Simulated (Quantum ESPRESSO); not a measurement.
# NiSi2(111), stepped through the number of trilayers, part 5 of 7

What law, if any, do the results for NiSi2(111) follow against the number of trilayers?

Quantum ESPRESSO 7.5; plane-wave DFT, PBE, GBRV ultrasoft pseudopotentials.

So far. Step 5 (SCF with pw.x, 2 trilayers): The vacuum levels are read from the outermost 0.7 Å of the cell on either side. Step 5 (SCF with pw.x, 2 trilayers): Inside the slab this potential holds the local part of the pseudopotentials, which can be repulsive at the nuclei; only its value in the vacuum has a meaning of its own.

### 6. Relaxation with pw.x, 3 trilayers

System of this step: NiSi2(111), 3 trilayers. The cell holds 9 atoms: 6 Si and 3 Ni. Cell: a = 3.857 Å, b = 3.857 Å, c = 23.856 Å, α = 90.0°, β = 90.0°, γ = 120.0°. It derives from NiSi2. Vacuum lies along c.

Contents of m1.relax.in:

```
&control
  prefix = 'm1.relax'
  outdir = './out'
  pseudo_dir = './pseudo'
  nstep = 40
  forc_conv_thr = 0.001
  calculation = 'relax'
/
&system
  ibrav = 0
  nat = 9
  ntyp = 2
  ecutwfc = 40
  ecutrho = 200
  occupations = 'smearing'
  smearing = 'mv'
  degauss = 0.02
/
&electrons
  conv_thr = 1e-08
  mixing_beta = 0.4
  electron_maxstep = 120
  mixing_mode = 'local-TF'
/
&ions
/
ATOMIC_SPECIES
  Si  28.0850  si_pbe_v1.uspp.F.UPF
  Ni  58.6934  ni_pbe_v1.4.uspp.F.UPF
CELL_PARAMETERS angstrom
  3.85686939100000 0.00000000000000 0.00000000000000
  -1.92843469550000 3.34014687213766 0.00000000000000
  0.00000000000000 0.00000000000000 23.85599531438992
ATOMIC_POSITIONS crystal
  Si  0.666666666700 0.333333333300 0.335605242327
  Ni  0.000000000000 0.000000000000 0.368484193862
  Si  0.333333333300 0.666666666700 0.401363145396
  Si  0.000000000000 0.000000000000 0.467121048465
  Ni  0.333333333300 0.666666666700 0.500000000000
  Si  0.666666666700 0.333333333300 0.532878951535
  Si  0.333333333300 0.666666666700 0.598636854604
  Ni  0.666666666700 0.333333333300 0.631515806138
  Si  0.000000000000 0.000000000000 0.664394757673
K_POINTS automatic
  12 12 1 0 0 0
```

Run with:

```sh
OMP_NUM_THREADS=1 mpirun -n 4 pw.x -nk 4 -in m1.relax.in > m1.relax.out
```

Log:

```text
[banner, memory and clock lines left out]
Program PWSCF v.7.5 starts
[...]
Message from routine setup:
[...]
number of electrons       =        78.00
     number of Kohn-Sham states=           47
     kinetic-energy cutoff     =      40.0000  Ry
     charge density cutoff     =     200.0000  Ry
[...]
number of k points=    19  Marzari-Vanderbilt smearing, width (Ry)=  0.0200
[...]
Dense  grid:    99335 G-vectors     FFT dimensions: (  36,  36, 216)
[...]
negative rho (up, down):  2.004E-03 0.000E+00
     Starting wfcs are   63 randomized atomic wfcs
[...]
negative rho (up, down):  3.462E-02 0.000E+00
[...]
estimated scf accuracy    <     163.99846640 Ry
[...]
negative rho (up, down):  2.637E-02 0.000E+00
[...]
estimated scf accuracy    <       0.52302473 Ry
[...]
negative rho (up, down):  1.337E-02 0.000E+00
[...]
estimated scf accuracy    <       0.22559595 Ry
[...]
negative rho (up, down):  8.019E-03 0.000E+00
[...]
estimated scf accuracy    <       0.02981902 Ry
[...]
negative rho (up, down):  4.878E-03 0.000E+00
[...]
estimated scf accuracy    <       0.00186681 Ry
[...]
negative rho (up, down):  2.373E-03 0.000E+00
[...]
estimated scf accuracy    <       0.00077862 Ry
[...]
negative rho (up, down):  8.299E-04 0.000E+00
[...]
estimated scf accuracy    <       0.00035550 Ry
[...]
negative rho (up, down):  2.043E-04 0.000E+00
[...]
estimated scf accuracy    <       0.00028963 Ry
[...]
negative rho (up, down):  3.176E-04 0.000E+00
[...]
estimated scf accuracy    <       0.00005112 Ry
[...]
negative rho (up, down):  9.321E-04 0.000E+00
[...]
estimated scf accuracy    <       0.00005162 Ry
[...]
negative rho (up, down):  9.227E-04 0.000E+00
[...]
estimated scf accuracy    <       0.00001079 Ry
[...]
negative rho (up, down):  1.388E-03 0.000E+00
[...]
estimated scf accuracy    <       0.00000500 Ry
[...]
negative rho (up, down):  1.411E-03 0.000E+00
[...]
estimated scf accuracy    <       0.00000048 Ry
[...]
negative rho (up, down):  1.458E-03 0.000E+00
[...]
estimated scf accuracy    <       0.00000019 Ry
[...]
negative rho (up, down):  1.469E-03 0.000E+00
[...]
estimated scf accuracy    <       0.00000001 Ry
[...]
negative rho (up, down):  1.469E-03 0.000E+00
[...]
the Fermi energy is     2.2296 ev
!    total energy              =   -1087.51166311 Ry
     estimated scf accuracy    <          4.0E-09 Ry
     smearing contrib. (-TS)   =      -0.00258106 Ry
     internal energy E=F+TS    =   -1087.50908205 Ry
[...]
one-electron contribution =   -5650.48514323 Ry
     hartree contribution      =    2834.01765186 Ry
     xc contribution           =    -132.59596454 Ry
     ewald contribution        =    1861.55437386 Ry
     convergence has been achieved in  16 iterations
     negative rho (up, down):  1.469E-03 0.000E+00
[...]
Total force =     0.053863     Total SCF correction =     0.000142
[...]
negative rho (up, down):  1.477E-03 0.000E+00
[...]
negative rho (up, down):  1.427E-03 0.000E+00
[...]
estimated scf accuracy    <       0.00114881 Ry
[...]
negative rho (up, down):  1.369E-03 0.000E+00
[...]
estimated scf accuracy    <       0.00035289 Ry
[...]
negative rho (up, down):  1.275E-03 0.000E+00
[...]
estimated scf accuracy    <       0.00018894 Ry
[...]
negative rho (up, down):  1.264E-03 0.000E+00
[...]
estimated scf accuracy    <       0.00000497 Ry
[...]
negative rho (up, down):  1.246E-03 0.000E+00
[...]
estimated scf accuracy    <       0.00000244 Ry
[...]
negative rho (up, down):  1.241E-03 0.000E+00
[...]
estimated scf accuracy    <       0.00000263 Ry
[...]
negative rho (up, down):  1.287E-03 0.000E+00
[...]
estimated scf accuracy    <       0.00000102 Ry
[...]
negative rho (up, down):  1.306E-03 0.000E+00
[...]
estimated scf accuracy    <       0.00000060 Ry
[...]
negative rho (up, down):  1.383E-03 0.000E+00
[...]
estimated scf accuracy    <       0.00000017 Ry
[...]
negative rho (up, down):  1.438E-03 0.000E+00
[...]
estimated scf accuracy    <       0.00000016 Ry
[...]
negative rho (up, down):  1.453E-03 0.000E+00
[...]
estimated scf accuracy    <       0.00000001 Ry
[...]
negative rho (up, down):  1.473E-03 0.000E+00
[...]
estimated scf accuracy    <       0.00000001 Ry
[...]
negative rho (up, down):  1.477E-03 0.000E+00
[...]
the Fermi energy is     2.2289 ev
!    total energy              =   -1087.51426074 Ry
     estimated scf accuracy    <          1.8E-09 Ry
     smearing contrib. (-TS)   =      -0.00221673 Ry
     internal energy E=F+TS    =   -1087.51204401 Ry
[...]
one-electron contribution =   -5654.49185092 Ry
     hartree contribution      =    2835.99526132 Ry
     xc contribution           =    -132.60865336 Ry
     ewald contribution        =    1863.59319895 Ry
     convergence has been achieved in  13 iterations
     negative rho (up, down):  1.477E-03 0.000E+00
[...]
Total force =     0.042730     Total SCF correction =     0.000190
[...]
negative rho (up, down):  1.475E-03 0.000E+00
[...]
negative rho (up, down):  1.438E-03 0.000E+00
[...]
estimated scf accuracy    <       0.00076262 Ry
[...]
negative rho (up, down):  1.396E-03 0.000E+00
[...]
estimated scf accuracy    <       0.00022835 Ry
[...]
negative rho (up, down):  1.323E-03 0.000E+00
[...]
estimated scf accuracy    <       0.00012483 Ry
[...]
negative rho (up, down):  1.313E-03 0.000E+00
[...]
estimated scf accuracy    <       0.00000294 Ry
[...]
negative rho (up, down):  1.301E-03 0.000E+00
[...]
estimated scf accuracy    <       0.00000130 Ry
[...]
negative rho (up, down):  1.297E-03 0.000E+00
[...]
estimated scf accuracy    <       0.00000136 Ry
[...]
negative rho (up, down):  1.330E-03 0.000E+00
[...]
estimated scf accuracy    <       0.00000058 Ry
[...]
negative rho (up, down):  1.344E-03 0.000E+00
[...]
estimated scf accuracy    <       0.00000016 Ry
[...]
negative rho (up, down):  1.393E-03 0.000E+00
[...]
estimated scf accuracy    <       0.00000011 Ry
[...]
negative rho (up, down):  1.444E-03 0.000E+00
[...]
estimated scf accuracy    <       0.00000010 Ry
[...]
negative rho (up, down):  1.458E-03 0.000E+00
[...]
estimated scf accuracy    <          7.7E-09 Ry
[...]
negative rho (up, down):  1.469E-03 0.000E+00
[...]
negative rho (up, down):  1.416E-03 0.000E+00
[...]
estimated scf accuracy    <       0.00119014 Ry
[...]
negative rho (up, down):  1.375E-03 0.000E+00
[...]
estimated scf accuracy    <       0.00034209 Ry
[...]
negative rho (up, down):  1.300E-03 0.000E+00
[...]
estimated scf accuracy    <       0.00019233 Ry
[...]
negative rho (up, down):  1.285E-03 0.000E+00
[...]
estimated scf accuracy    <       0.00000433 Ry
[...]
negative rho (up, down):  1.272E-03 0.000E+00
[...]
estimated scf accuracy    <       0.00000164 Ry
[...]
negative rho (up, down):  1.269E-03 0.000E+00
[...]
estimated scf accuracy    <       0.00000135 Ry
[...]
negative rho (up, down):  1.295E-03 0.000E+00
[...]
estimated scf accuracy    <       0.00000067 Ry
[...]
negative rho (up, down):  1.322E-03 0.000E+00
[...]
estimated scf accuracy    <       0.00000020 Ry
[...]
negative rho (up, down):  1.378E-03 0.000E+00
[...]
estimated scf accuracy    <       0.00000013 Ry
[...]
negative rho (up, down):  1.413E-03 0.000E+00
[...]
estimated scf accuracy    <       0.00000007 Ry
[...]
negative rho (up, down):  1.440E-03 0.000E+00
[...]
estimated scf accuracy    <       0.00000001 Ry
[...]
negative rho (up, down):  1.447E-03 0.000E+00
[...]
estimated scf accuracy    <          5.9E-09 Ry
[...]
negative rho (up, down):  1.451E-03 0.000E+00
[...]
the Fermi energy is     2.2325 ev
!    total energy              =   -1087.51816964 Ry
     estimated scf accuracy    <          4.6E-10 Ry
     smearing contrib. (-TS)   =      -0.00160679 Ry
     internal energy E=F+TS    =   -1087.51656285 Ry
[...]
one-electron contribution =   -5664.98196452 Ry
     hartree contribution      =    2841.15386600 Ry
     xc contribution           =    -132.64507719 Ry
     ewald contribution        =    1868.95661287 Ry
     convergence has been achieved in  13 iterations
     negative rho (up, down):  1.451E-03 0.000E+00
[...]
Total force =     0.018051     Total SCF correction =     0.000167
[...]
negative rho (up, down):  1.408E-03 0.000E+00
[...]
negative rho (up, down):  1.374E-03 0.000E+00
[...]
estimated scf accuracy    <       0.00157435 Ry
[...]
negative rho (up, down):  1.337E-03 0.000E+00
[...]
estimated scf accuracy    <       0.00044926 Ry
[...]
negative rho (up, down):  1.269E-03 0.000E+00
[...]
estimated scf accuracy    <       0.00026299 Ry
[...]
negative rho (up, down):  1.250E-03 0.000E+00
[...]
estimated scf accuracy    <       0.00000605 Ry
[...]
negative rho (up, down):  1.237E-03 0.000E+00
[...]
estimated scf accuracy    <       0.00000189 Ry
[...]
negative rho (up, down):  1.232E-03 0.000E+00
[...]
estimated scf accuracy    <       0.00000131 Ry
[...]
negative rho (up, down):  1.250E-03 0.000E+00
[...]
estimated scf accuracy    <       0.00000055 Ry
[...]
negative rho (up, down):  1.269E-03 0.000E+00
[...]
estimated scf accuracy    <       0.00000020 Ry
[...]
negative rho (up, down):  1.330E-03 0.000E+00
[...]
estimated scf accuracy    <       0.00000015 Ry
[...]
negative rho (up, down):  1.370E-03 0.000E+00
[...]
estimated scf accuracy    <       0.00000005 Ry
[...]
negative rho (up, down):  1.389E-03 0.000E+00
[...]
estimated scf accuracy    <       0.00000001 Ry
[...]
negative rho (up, down):  1.398E-03 0.000E+00
[...]
estimated scf accuracy    <          4.8E-09 Ry
[...]
negative rho (up, down):  1.401E-03 0.000E+00
[...]
the Fermi energy is     2.2377 ev
!    total energy              =   -1087.51899165 Ry
     estimated scf accuracy    <          5.7E-10 Ry
     smearing contrib. (-TS)   =      -0.00157226 Ry
     internal energy E=F+TS    =   -1087.51741939 Ry
[...]
one-electron contribution =   -5673.73052529 Ry
     hartree contribution      =    2845.45675442 Ry
     xc contribution           =    -132.67388283 Ry
     ewald contribution        =    1873.43023431 Ry
     convergence has been achieved in  13 iterations
     negative rho (up, down):  1.401E-03 0.000E+00
[...]
Total force =     0.011002     Total SCF correction =     0.000074
[...]
negative rho (up, down):  1.402E-03 0.000E+00
[...]
negative rho (up, down):  1.394E-03 0.000E+00
[...]
estimated scf accuracy    <       0.00005537 Ry
[...]
negative rho (up, down):  1.379E-03 0.000E+00
[...]
estimated scf accuracy    <       0.00001978 Ry
[...]
negative rho (up, down):  1.359E-03 0.000E+00
[...]
estimated scf accuracy    <       0.00000935 Ry
[...]
negative rho (up, down):  1.354E-03 0.000E+00
[...]
estimated scf accuracy    <       0.00000032 Ry
[...]
negative rho (up, down):  1.348E-03 0.000E+00
[...]
estimated scf accuracy    <       0.00000016 Ry
[...]
negative rho (up, down):  1.347E-03 0.000E+00
[...]
estimated scf accuracy    <       0.00000017 Ry
[...]
negative rho (up, down):  1.353E-03 0.000E+00
[...]
estimated scf accuracy    <       0.00000008 Ry
[...]
negative rho (up, down):  1.359E-03 0.000E+00
[...]
estimated scf accuracy    <       0.00000005 Ry
[...]
negative rho (up, down):  1.376E-03 0.000E+00
[...]
estimated scf accuracy    <       0.00000001 Ry
[...]
negative rho (up, down):  1.394E-03 0.000E+00
[...]
estimated scf accuracy    <          4.9E-09 Ry
[...]
negative rho (up, down):  1.399E-03 0.000E+00
[...]
estimated scf accuracy    <          9.8E-10 Ry
[...]
negative rho (up, down):  1.402E-03 0.000E+00
[...]
estimated scf accuracy    <          6.6E-10 Ry
[...]
negative rho (up, down):  1.403E-03 0.000E+00
[...]
the Fermi energy is     2.2391 ev
!    total energy              =   -1087.51941614 Ry
     estimated scf accuracy    <          7.2E-11 Ry
     smearing contrib. (-TS)   =      -0.00159955 Ry
     internal energy E=F+TS    =   -1087.51781659 Ry
[...]
one-electron contribution =   -5685.83471076 Ry
     hartree contribution      =    2851.46712316 Ry
     xc contribution           =    -132.68930479 Ry
     ewald contribution        =    1879.53907580 Ry
     convergence has been achieved in  14 iterations
     negative rho (up, down):  1.417E-03 0.000E+00
[...]
Total force =     0.006954     Total SCF correction =     0.000061
[...]
negative rho (up, down):  1.425E-03 0.000E+00
[...]
negative rho (up, down):  1.287E-03 0.000E+00
[...]
estimated scf accuracy    <       0.00465300 Ry
[...]
negative rho (up, down):  1.127E-03 0.000E+00
[...]
estimated scf accuracy    <       0.00162616 Ry
[...]
negative rho (up, down):  9.586E-04 0.000E+00
[...]
estimated scf accuracy    <       0.00072791 Ry
[...]
negative rho (up, down):  9.294E-04 0.000E+00
[...]
estimated scf accuracy    <       0.00002749 Ry
[...]
negative rho (up, down):  8.763E-04 0.000E+00
[...]
estimated scf accuracy    <       0.00001578 Ry
[...]
negative rho (up, down):  8.648E-04 0.000E+00
[...]
estimated scf accuracy    <       0.00001410 Ry
[...]
negative rho (up, down):  9.711E-04 0.000E+00
[...]
estimated scf accuracy    <       0.00000518 Ry
[...]
negative rho (up, down):  1.048E-03 0.000E+00
[...]
estimated scf accuracy    <       0.00000251 Ry
[...]
negative rho (up, down):  1.294E-03 0.000E+00
[...]
estimated scf accuracy    <       0.00000143 Ry
[...]
negative rho (up, down):  1.380E-03 0.000E+00
[...]
estimated scf accuracy    <       0.00000019 Ry
[...]
negative rho (up, down):  1.422E-03 0.000E+00
[...]
estimated scf accuracy    <       0.00000006 Ry
[...]
negative rho (up, down):  1.429E-03 0.000E+00
[...]
estimated scf accuracy    <       0.00000003 Ry
[...]
negative rho (up, down):  1.431E-03 0.000E+00
[...]
estimated scf accuracy    <          5.7E-09 Ry
[...]
negative rho (up, down):  1.432E-03 0.000E+00
[...]
```

Wall time 15 min (4 MPI ranks of Arm Neoverse V1, shared host); peak memory 1 GiB.

Step by step:

```tsv
step	energy less that of the first step (eV)	largest force (eV/Å)
1	0.0000	0.6770
2	-0.0353	0.5824
3	-0.0631	0.4751
4	-0.0885	0.3077
5	-0.0997	0.1320
6	-0.1012	0.1174
7	-0.1031	0.1077
8	-0.1055	0.0879
9	-0.1080	0.0872
10	-0.1097	0.0917
11	-0.1101	0.0730
12	-0.1106	0.0412
13	-0.1108	0.0061
```

The atoms that moved most (Å):

```tsv
atom	dx	dy	dz	length
Si1	0.000	0.000	0.124	0.124
Si9	0.000	0.000	-0.124	0.124
Ni8	0.000	0.000	-0.038	0.038
Ni2	0.000	0.000	0.038	0.038
Si7	0.000	0.000	0.029	0.029
Si3	0.000	0.000	-0.029	0.029
```

The relaxation lowers the energy by 12 meV an atom.

Numbers from this step:

- free energy: -14796.4608 eV
- Fermi energy: 2.237 eV

### 7. Ground state, 3 trilayers

Contents of m1.esm.in:

```
&control
  prefix = 'm1.esm'
  outdir = './out'
  pseudo_dir = './pseudo'
  calculation = 'scf'
  tprnfor = .true.
/
&system
  ibrav = 0
  nat = 9
  ntyp = 2
  ecutwfc = 40
  ecutrho = 200
  occupations = 'smearing'
  smearing = 'mv'
  degauss = 0.02
  assume_isolated = 'esm'
  esm_bc = 'bc1'
/
&electrons
  conv_thr = 1e-08
  mixing_beta = 0.25
  electron_maxstep = 160
  mixing_mode = 'local-TF'
  mixing_ndim = 12
/
ATOMIC_SPECIES
  Si  28.0850  si_pbe_v1.uspp.F.UPF
  Ni  58.6934  ni_pbe_v1.4.uspp.F.UPF
CELL_PARAMETERS angstrom
  3.85686939100000 0.00000000000000 0.00000000000000
  -1.92843469550000 3.34014687213766 0.00000000000000
  0.00000000000000 0.00000000000000 23.85599531438992
ATOMIC_POSITIONS crystal
  Si  0.666666666700 0.333333333300 -0.159178311400
  Ni  0.000000000000 0.000000000000 -0.129934956800
  Si  0.333333333300 0.666666666700 -0.099849988100
  Si  0.000000000000 0.000000000000 -0.032716669500
  Ni  0.333333333300 0.666666666700 0.000000000000
  Si  0.666666666700 0.333333333300 0.032716669500
  Si  0.333333333300 0.666666666700 0.099849988100
  Ni  0.666666666700 0.333333333300 0.129934956800
  Si  0.000000000000 0.000000000000 0.159178311400
K_POINTS automatic
  12 12 1 0 0 0
```

Run with:

```sh
OMP_NUM_THREADS=1 mpirun -n 4 pw.x -nk 4 -in m1.esm.in > m1.esm.out
```

Log:

```text
[banner, memory and clock lines left out]
Program PWSCF v.7.5 starts
[...]
Message from routine setup:
[...]
number of electrons       =        78.00
     number of Kohn-Sham states=           47
     kinetic-energy cutoff     =      40.0000  Ry
     charge density cutoff     =     200.0000  Ry
[...]
number of k points=    19  Marzari-Vanderbilt smearing, width (Ry)=  0.0200
[...]
Dense  grid:    99335 G-vectors     FFT dimensions: (  36,  36, 216)
[...]
negative rho (up, down):  1.967E-03 0.000E+00
     Starting wfcs are   63 randomized atomic wfcs
[...]
negative rho (up, down):  1.392E-02 0.000E+00
[...]
estimated scf accuracy    <     160.69372149 Ry
[...]
negative rho (up, down):  7.543E-02 0.000E+00
[...]
estimated scf accuracy    <      70.10849074 Ry
[...]
negative rho (up, down):  5.318E-02 0.000E+00
[...]
estimated scf accuracy    <      36.47601245 Ry
[...]
negative rho (up, down):  2.366E-02 0.000E+00
[...]
estimated scf accuracy    <      20.75373793 Ry
[...]
negative rho (up, down):  2.436E-02 0.000E+00
[...]
estimated scf accuracy    <       8.24999408 Ry
[...]
negative rho (up, down):  2.271E-02 0.000E+00
[...]
estimated scf accuracy    <       7.81643492 Ry
[...]
negative rho (up, down):  2.262E-02 0.000E+00
[...]
estimated scf accuracy    <      14.12989204 Ry
[...]
negative rho (up, down):  3.233E-02 0.000E+00
[...]
estimated scf accuracy    <      14.02124863 Ry
[...]
negative rho (up, down):  2.461E-02 0.000E+00
[...]
estimated scf accuracy    <       0.75616994 Ry
[...]
negative rho (up, down):  1.261E-02 0.000E+00
[...]
estimated scf accuracy    <       1.82828737 Ry
[...]
negative rho (up, down):  1.409E-02 0.000E+00
[...]
estimated scf accuracy    <      11.43789439 Ry
[...]
negative rho (up, down):  1.187E-02 0.000E+00
[...]
estimated scf accuracy    <       0.16255202 Ry
[...]
negative rho (up, down):  1.374E-03 0.000E+00
[...]
estimated scf accuracy    <       0.00000528 Ry
[...]
negative rho (up, down):  1.397E-03 0.000E+00
[...]
estimated scf accuracy    <       0.00000058 Ry
[...]
negative rho (up, down):  1.420E-03 0.000E+00
[...]
estimated scf accuracy    <       0.00000044 Ry
[...]
negative rho (up, down):  1.423E-03 0.000E+00
[...]
estimated scf accuracy    <       0.00000021 Ry
[...]
negative rho (up, down):  1.423E-03 0.000E+00
[...]
estimated scf accuracy    <       0.00000054 Ry
[...]
negative rho (up, down):  1.433E-03 0.000E+00
[...]
estimated scf accuracy    <       0.00000092 Ry
[...]
negative rho (up, down):  1.442E-03 0.000E+00
[...]
estimated scf accuracy    <       0.00000056 Ry
[...]
negative rho (up, down):  1.442E-03 0.000E+00
[...]
estimated scf accuracy    <       0.00000007 Ry
[...]
negative rho (up, down):  1.444E-03 0.000E+00
[...]
estimated scf accuracy    <       0.00000003 Ry
[...]
negative rho (up, down):  1.443E-03 0.000E+00
[...]
the Fermi energy is    -4.5276 ev
!    total energy              =   -1087.51980629 Ry
     estimated scf accuracy    <          2.5E-09 Ry
     smearing contrib. (-TS)   =      -0.00168262 Ry
     internal energy E=F+TS    =   -1087.51812367 Ry
[...]
one-electron contribution =    8522.26952951 Ry
     hartree contribution      =   -4272.05644184 Ry
     xc contribution           =    -132.72502783 Ry
     ewald contribution        =   -5205.00618351 Ry
     convergence has been achieved in  53 iterations
     negative rho (up, down):  1.443E-03 0.000E+00
[...]
Total force =     0.000536     Total SCF correction =     0.000269
[...]
```

Run time: 5.2 min. Hardware: 4 MPI ranks; peak memory 0.95 GiB; 21 min of CPU time.

This step gave:

* free energy: -14796.4607 eV
* Fermi energy: -4.528 eV
* vacuum line at the lower end of the cell, over the Fermi level: 4.528 eV
* vacuum line at the upper end of the cell, over the Fermi level: 4.528 eV

Inside the slab this potential holds the local part of the pseudopotentials, which can be repulsive at the nuclei; only its value in the vacuum has a meaning of its own.

(Continued in part 6 of 7.)

[Logs are printed without paths, hosts, clocks, repeated set-up lines and the standing remarks that a program may print on its own settings, such as how far it seeks lower states.]

[Hosts, paths, dates, database ids (printed as entryN), source tags and the programs' standing remarks are cut or masked in the printed files.]

[Maps of the electrostatic potential energy from the unnamed code leave out the sawtooth potential of an applied field or a dipole correction, so their vacuum need not be flat; planar profiles and work functions include it.]
